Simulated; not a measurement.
# Calculated records

**The perfect Pt wire along [110], 4 atoms a period**

The cell holds 4 atoms: 4 Pt. Cell: a = 10.770 Å, b = 9.607 Å, c = 2.580 Å, α = 90.0°, β = 90.0°, γ = 90.0°. Vacuum lies along a and b. The structure's axis is c.

- method: DFT PBE, plane waves, PAW; relaxation of a wire's period; PAW set soft_1 (and 1 further level or step)
- program: unnamed code
- settings of one run: cutoff 420 eV, 1×1×29 k-mesh, Fermi-Dirac occupations, smearing width 0.05 eV, PAW set soft 1
- cost: 2 runs, 33 s in all on 4 threads of Arm Neoverse V1, shared host (the runs of this entry)
- notes: Values taken over the cell’s volume include its vacuum. Spin-orbit coupling is left out. Spin-orbit coupling is left out, which matters for the bands of heavy atoms.
- cell length, PBE: 2.580 Å
- ballistic conductance by band crossings, a lower bound, PBE: 9 G₀

Under PBE the cell's length is 2.58 Å, and the bands cross the Fermi level 9 times between Γ and Z, which gives a perfect wire at least 9 G₀ (opposite crossings within one step of the path cancel in such a count). No spin was allowed, though thin wires with open d shells can turn magnetic.

[Hosts, paths, dates, database ids (printed as entryN), source tags and the programs' standing remarks are cut or masked in the printed files.]
